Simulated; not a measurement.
# What other settings do to the phonons of NaLiC2 (built on the sites of a database entry of NaC)

Wanted: the effect of changed and faulty phonon settings on NaLiC2 (built on the sites of a database entry of NaC).

Method: DFT PBEsol, scalar-relativistic, plane waves, norm-conserving pseudopotentials.

The structure was built from a prototype and need not be the compound's stable phase.

### Step 1. Starting point

Symmetry: Imm2, No. 44, orthorhombic system. Conventional cell: a = 3.979 Å, b = 5.084 Å, c = 5.919 Å, α = 90.00°, β = 90.00°, γ = 90.00°. Li has 6 C at 2.32 to 2.66 Å nearest. Na has 6 C at 2.44 to 2.54 Å nearest. Nearest to C lie 1 C at 1.26 Å and 3 Li at 2.32 to 2.66 Å and 3 Na at 2.44 to 2.54 Å. Farther neighbours are not listed.

### Step 2. Linear response at the zone centre

The cell comes from relaxations at this level that are not shown. The zone centre is the only wavevector solved here; it holds the modes that light can see, as far as symmetry allows. The response to a homogeneous field gives the Born charges and the dielectric tensor, and its change with displacement the Raman tensors.

input.yaml

```yaml
crystal:
  lattice:
    - [-1.9897324116, 2.5417797105, 2.9596540096]
    - [1.9897324116, -2.5417797105, 2.9596540096]
    - [1.9897324116, 2.5417797105, -2.9596540096]
  atoms:
    - { symbol: Li, position: [0.7697268851, 0.7697268851, 0.0] }
    - { symbol: Na, position: [0.2477598833, 0.2477598833, 0.0] }
    - { symbol: C, position: [0.6152913581, -0.0087433841, 0.6240347422] }
    - { symbol: C, position: [0.3672218737, -0.0087433841, 0.3759652578] }
kpoints:
  mp_grid: { grid: [8, 8, 8] }
hamiltonian:
  xc: pbesol
  pseudopotentials: { kind: nc }
scf:
  occupations: { method: fixed }
output:
  eigenvalues: true
phonons:
  method: dfpt
  dielectric: true
  rigid_motions: translations
  raman: true
```

The run is started by

```bash
> dft run input.yaml --threads 4 --pin off --max-ram 7168MiB --backend cpu --events-out ev --progress --plain --runs-dir out
```

Numbers of over 12 decimals in the logs are rounded to 6 here.

The program printed:

```text
Engine: dft, x86_64-unknown-linux-gnu
Pseudopotentials: kind: nc
Pseudopotential: Li, nc, valence charge 3, recommended cutoff 1006.821291 eV (normal), Li.nc.paw (PseudoDojo's, or run here from an input of PseudoDojo's: the run reads no file of this project's for it)
Pseudopotential: Na, nc, valence charge 9, recommended cutoff 1197.300995 eV (normal), Na.nc.paw (PseudoDojo's, or run here from an input of PseudoDojo's: the run reads no file of this project's for it)
Pseudopotential: C, nc, valence charge 4, recommended cutoff 1115.666836 eV (normal), C.nc.paw (PseudoDojo's, or run here from an input of PseudoDojo's: the run reads no file of this project's for it)
Functional definition: PBEsol
  exchange = pbesol_x
  correlation = pbesol_c
Crystal: 4 atoms, lattice volume = 59.873 Å³
Basis set: ecut = 1197.300995 eV, 5653 PW (Γ), exchange–correlation on 100×100×100 points (8 copies of the dense FFT grid, shifted against one another)
Bands: 14, of which v1, the nominal top of the filled ones, is band 10 counted from 1 (9 counted from 0)
Symmetry: 4 space group operations
k-points: 260 of 512 (irreducible under 1 space group operation, time reversal used)
Non-local potential: Li, projectors of the file, l = 0: 2, l = 1: 2
Non-local potential: Na, projectors of the file, l = 0: 2, l = 1: 2
Non-local potential: C, projectors of the file, l = 0: 2, l = 1: 2
Initial density: superposition of atomic densities (chi_scale 0.1, normalization cell, long waves kept (reshape's long-wave potential 0.00 eV rms))
Initial wavefunctions: pseudopotential atomic-orbital guess
Functional: x = pbesol(κ = 0.804, μ = 0.123457), c = pbesol(β = 0.046)
SCF iter   1: F=—  HF=-1763.674311 eV  |F-HF|=—  |Δ(HF+E_count)|=         —  Δρ=8.64e-2  dr2=3.81e0  ethr=3.10e-3  ⟨swp⟩=5.0  Hψ=18480  notcnv=0  defer=502
preconditioner: auto → none  [insulator: Δε(μ)=4.467 eV  Ē_g=10.947 eV  n_scr=14 (ndim 8)  ℏωp=15.2 eV  f_vac=0.000  ε∞_Penn≈2.9]
SCF iter   2: F=—  HF=-1762.301197 eV  |F-HF|=—  |Δ(HF+E_count)|=    1.37e0  Δρ=2.77e-2  dr2=2.67e-1  ethr=3.10e-3  ⟨swp⟩=3.0  Hψ=9651  notcnv=0  defer=458
SCF iter   3: F=—  HF=-1762.225840 eV  |F-HF|=—  |Δ(HF+E_count)|=   7.54e-2  Δρ=1.21e-2  dr2=4.26e-2  ethr=1.34e-3  ⟨swp⟩=2.4  Hψ=5301  notcnv=0  defer=516
SCF iter   4: F=—  HF=-1762.220166 eV  |F-HF|=—  |Δ(HF+E_count)|=   5.67e-3  Δρ=1.84e-3  dr2=9.88e-4  ethr=2.13e-4  ⟨swp⟩=2.0  Hψ=5498  notcnv=0  defer=518
SCF iter   5: F=—  HF=-1762.220646 eV  |F-HF|=—  |Δ(HF+E_count)|=   4.81e-4  Δρ=3.07e-4  dr2=5.02e-5  ethr=4.94e-6  ⟨swp⟩=2.0  Hψ=5332  notcnv=0  defer=520
SCF iter   6: F=—  HF=-1762.220692 eV  |F-HF|=—  |Δ(HF+E_count)|=   4.53e-5  Δρ=4.96e-5  dr2=8.21e-7  ethr=2.51e-7  ⟨swp⟩=2.0  Hψ=4966  notcnv=0  defer=520
SCF iter   7: F=—  HF=-1762.220692 eV  |F-HF|=—  |Δ(HF+E_count)|=   1.93e-7  Δρ=9.37e-6  dr2=3.34e-8  ethr=4.10e-9  ⟨swp⟩=2.9  Hψ=6727  notcnv=0  defer=308
SCF iter   8: F=—  HF=-1762.220692 eV  |F-HF|=—  |Δ(HF+E_count)|=   8.15e-9  Δρ=1.83e-6  dr2=1.21e-9  ethr=1.67e-10  ⟨swp⟩=2.9  Hψ=6240  notcnv=0  defer=308
SCF iter   9: F=-1762.220692 eV  HF=-1762.220692 eV  |F-HF|=5.75e-11  |Δ(HF+E_count)|=  4.71e-11  Δρ=4.10e-7  dr2=5.26e-11  ethr=1.00e-12  ⟨swp⟩=11.3  Hψ=27312  notcnv=0
SCF 1 converged in 9 iterations: F = -1762.220692 eV  dr2 = 5.26e-11
NSCF: frozen V_eff on 4 k-points
DFPT response loops at Γ: preconditioner auto → none (the input reference at scf.mixing.eps_inf says where Resta's filter doesn't serve); β = 0.50; Broyden in place of MSR1
── the response to a field inside a basis, on 8×8×8 k-points: an SCF that follows is theirs, and a resumed run solves both again ──
Bands: 11, of which v1, the nominal top of the filled ones, is band 10 counted from 1 (9 counted from 0)
k-points: 94 of 512 (time reversal used)
Initial density: handed on by an earlier stage of this run
Initial wavefunctions: pseudopotential atomic-orbital guess (no wavefunctions were taken with the density)
Eigensolver: Dense (94 Hₖ)
SCF iter   1: F=—  HF=-1762.217565 eV  |F-HF|=—  |Δ(HF+E_count)|=         —  Δρ=7.66e-5  dr2=3.61e-7  ethr=1.00e-1
preconditioner: auto → none  [insulator: Δε(μ)=3.395 eV  Ē_g=8.122 eV  n_scr=14 (ndim 8)  ℏωp=15.2 eV  f_vac=0.063  ε∞_Penn≈4.5]
SCF iter   2: F=—  HF=-1762.217566 eV  |F-HF|=—  |Δ(HF+E_count)|=   9.97e-7  Δρ=3.79e-5  dr2=8.22e-8  ethr=1.81e-9
SCF iter   3: F=—  HF=-1762.217566 eV  |F-HF|=—  |Δ(HF+E_count)|=   3.50e-7  Δρ=4.55e-6  dr2=1.16e-8  ethr=4.11e-10
SCF iter   4: F=-1762.217566 eV  HF=-1762.217566 eV  |F-HF|=5.39e-11  |Δ(HF+E_count)|=   1.31e-9  Δρ=5.76e-7  dr2=4.56e-11  ethr=5.82e-11
SCF 1 converged in 4 iterations: F = -1762.217566 eV  dr2 = 4.56e-11
DFPT response loops at Γ: mixed as the last ones told, above
DFPT response loops at Γ: mixed as the last ones told, above
DFPT response loops at Γ: mixed as the last ones told, above
SCF converged after 9 iterations
Free energy (F): -1762.220692 eV
Harris-Foulkes:  -1762.220692 eV  (|F-HF|=5.75e-11)
Internal energy: -1762.220692 eV  (E = F + TS)
E sigma→0 (E₀):  -1762.220692 eV
Fermi energy:    1.058422 eV
--- Per-component energies (eV) ---
  E_band       = -326.801735
  E_kinetic    = 1113.938854
  E_local      = -1806.408705  (includes V_loc(G=0)·N_el)
  E_nonlocal   = -536.969768
  E_hartree    = 662.211171
  E_xc         = -341.487993
  E_vxc        = -421.784384  (∫ρ·V_xc dr)
  E_ewald      = -853.504251
  E_smearing   = -0.000000  (= −TS)
  E_closure    = 0.000000  (closes the sum)
  Σ components = -1762.220692   (vs F -1762.220692, Δ=0.00e0)
--- Band table (eV; the first three rows and the last of 260) ---
  k-point 0: bands = [... 6 lower, -1.4406, -0.6500, 0.3938, 0.4890, 4.9802, 7.0546, 7.4386, 10.1191]
  k-point 1: bands = [... 6 lower, -1.6860, -0.4211, 0.2930, 0.4561, 5.1525, 6.6377, 7.6218, 9.8784]
  k-point 2: bands = [... 6 lower, -2.0053, -0.3496, 0.0830, 0.5984, 5.4034, 5.7679, 8.2608, 9.9807]
  k-point 259: bands = [... 6 lower, -2.3240, -0.9503, 0.0307, 0.4155, 7.2688, 8.0355, 8.0975, 8.8920]
--- Phonons (Γ-DFPT): 9 representative perturbations + reference, on 260 of 512 k-points (Σ response iterations 33) ---
  k mesh reduced under 1 symmetry operation, with k and −k counted as one. Each operation leaves every solved perturbation unchanged. A smaller set is not considered because the run solves the response to a homogeneous field
  ASR residual: 3.468e-3 → 0.000e0 eV/Å²; symmetrization residual: 4.028e-6 eV/Å²
  ASR residual per site (eV/Å²): 1.18e-4 3.47e-3 2.53e-4 2.53e-4
  Γ frequencies (cm⁻¹): 0.00 0.00 0.00 159.53 198.56 268.85 269.53 275.38 285.77 306.40 365.51 1874.91
  ε∞ (high-frequency dielectric tensor):
        2.671818     0.000000     0.000000
        0.000000     3.214632     0.000000
        0.000000     0.000000     2.769526
  ε⁰ (static dielectric tensor: ions relaxed, cell fixed):
        7.454282     0.000000    -0.000000
        0.000000     7.829717    -0.000000
       -0.000000    -0.000000     6.673567
  ε⁰ − ε∞ (ionic part):
        4.782464     0.000000    -0.000000
        0.000000     4.615086    -0.000000
       -0.000000    -0.000000     3.904040
  softest optical mode at Γ: 159.53 cm⁻¹; the repairs (sum rule, projections) moved no ω² at Γ by more than (6.57 cm⁻¹)²
  Born effective charges Z* (e; rows j = field, columns β = displacement):
    site 0:
         0.98963    0.00000    0.00000
         0.00000    0.97595    0.00000
         0.00000    0.00000    1.00798
    site 1:
         0.99399    0.00000    0.00000
         0.00000    0.90407    0.00000
         0.00000    0.00000    0.94967
    site 2:
        -0.99181    0.00000    0.00000
         0.00000   -0.94001    0.00815
         0.00000   -0.02501   -0.97882
    site 3:
        -0.99181    0.00000    0.00000
         0.00000   -0.94001   -0.00815
         0.00000    0.02501   -0.97882
  Z* charge neutrality: 5.905e-5 e pre-enforcement
  k-mesh period / interband length: 35.0 Å / 1.21 Å = 29.03 at k = (0.0000, 0.0000, -0.5000), direct gap 3.403 eV — 14 or more, which is no proof of convergence
  Raman tensors (in the event stream and the table raman_tensors.tsv): an entry may err by 8.1e-3 Å², one of the second-order susceptibility by 1.2e-3 pm/V (basis, points and sum rule); their sum over the sites missed zero by 8.170e-5 Å² ahead of its enforcement
  optical modes at Γ without the LO–TO term, one row a degenerate level:
      ω (cm⁻¹)  modes    IR ((D/Å)²/amu)  static Raman (Å⁴/amu)  depolarisation
        159.53      1             2.3206                13.4248           0.750
        198.56      1             2.3333                 0.0002           0.750
        268.85      1             0.0000                19.6257           0.750
        269.53      1             7.9602                 0.1349           0.705
        275.38      1             5.6928                 0.0666           0.750
        285.77      1             0.1030                 1.5666           0.750
        306.40      1             0.0019                 0.0092           0.543
        365.51      1             4.9577                 7.0401           0.750
       1874.91      1             0.0035               646.2346           0.055
  optical modes at Γ + LO–TO along q̂ = [1.0000, 0.0000, 0.0000]:
      ω (cm⁻¹)  modes    IR ((D/Å)²/amu)  static Raman (Å⁴/amu)  depolarisation
        159.53      1             2.3206                13.4248           0.750
        218.66      1             0.1392                 0.0227           0.750
        268.85      1             0.0000                19.6257           0.750
        269.53      1             7.9602                 0.1349           0.705
        285.77      1             0.1030                 1.5666           0.750
        306.40      1             0.0019                 0.0092           0.543
        365.51      1             4.9577                 7.0401           0.750
        417.68      1             7.8870                 0.0301           0.750
       1874.91      1             0.0035               646.2346           0.055
  optical modes at Γ + LO–TO along q̂ = [0.0000, 1.0000, 0.0000]:
      ω (cm⁻¹)  modes    IR ((D/Å)²/amu)  static Raman (Å⁴/amu)  depolarisation
        198.56      1             2.3333                 0.0002           0.750
        203.20      1             0.8231                15.4168           0.750
        268.85      1             0.0000                19.6257           0.750
        269.53      1             7.9602                 0.1349           0.705
        275.38      1             5.6928                 0.0666           0.750
        287.00      1             0.0387                 2.8041           0.750
        306.40      1             0.0019                 0.0092           0.543
        445.92      1             6.5195                 4.0123           0.750
       1874.91      1             0.0035               646.2346           0.055
  optical modes at Γ + LO–TO along q̂ = [0.0000, 0.0000, 1.0000]:
      ω (cm⁻¹)  modes    IR ((D/Å)²/amu)  static Raman (Å⁴/amu)  depolarisation
        159.53      1             2.3206                13.4248           0.750
        198.56      1             2.3333                 0.0002           0.750
        268.85      1             0.0000                19.6257           0.750
        275.38      1             5.6928                 0.0666           0.750
        285.77      1             0.1030                 1.5666           0.750
        306.39      1             0.0001                 0.0087           0.518
        365.51      1             4.9577                 7.0401           0.750
        418.41      1             7.9618                 0.0502           0.400
       1874.92      1             0.0037               646.4994           0.055
```

Elapsed: 5.4 min, on 4 threads of Intel Xeon 6975P-C (Granite Rapids), shared host; peak memory 3.6 GiB.

This step gave:

| Item | Value |
| --- | --- |
| gap on the k-mesh | 3.323 eV |
| volume per atom | 14.97 Å³ |
| sum-rule residual before enforcement | 0.003468 eV/Å² |
| miss of the charge sum rule | 5.91e-5 e |
| point group | mm2 |
| highest optical mode at the zone centre (no LO-TO term) | 1875 cm⁻¹ |
| lowest optical zone-centre mode | 159.5 cm⁻¹ |
| mean high-frequency dielectric constant | 2.885 |
| largest Born charge (third of the trace) | 0.9912 e |
| mean static dielectric constant | 7.319 |
| top of the zone-centre spectrum with the field | 1875 cm⁻¹ |

Without the LO-TO term. Patterns of degenerate modes are one choice out of their space. Modes at Γ, with each element's share of the kinetic energy:

```csv
mode,frequency (cm⁻¹),symmetry,Li %,Na %,C %
1,0.0,acoustic,13,43,45
2,0.0,acoustic,13,43,45
3,0.0,acoustic,13,43,45
4,159.5,B2,3,15,82
5,198.6,B1,84,14,2
6,268.9,A2,0,0,100
7,269.5,A1,41,12,47
8,275.4,B1,3,43,54
9,285.8,B2,51,37,12
10,306.4,A1,46,45,9
11,365.5,B2,33,5,61
12,1874.9,A1,0,0,100
```

Displacements in mode 4 (159.5 cm⁻¹), the largest set to 1:
```
Li1  0.00 -0.41  0.00
Na2  0.00 -0.50  0.00
C3   0.00  0.60 -1.00
C4   0.00  0.60  1.00
```

Displacements in mode 9 (285.8 cm⁻¹), the largest set to 1:
```
Li1  0.00  1.00  0.00
Na2  0.00 -0.47  0.00
C3   0.00  0.16  0.20
C4   0.00  0.16 -0.20
```

Before it was imposed, the acoustic sum rule was missed by 0.0035 eV/Å² and the charge sum rule by 5.9e-5 e. Small misses are needed for a sound result but don't prove that mesh and cutoff are converged. The lowest optical mode is real, 160 cm⁻¹.

(Continued in part 2 of 2.)

[Logs are printed without paths, hosts, clocks, repeated set-up lines and the standing remarks that a program may print on its own settings, such as how far it seeks lower states.]

[Hosts, paths, dates, database ids (printed as entryN), source tags and the programs' standing remarks are cut or masked in the printed files.]
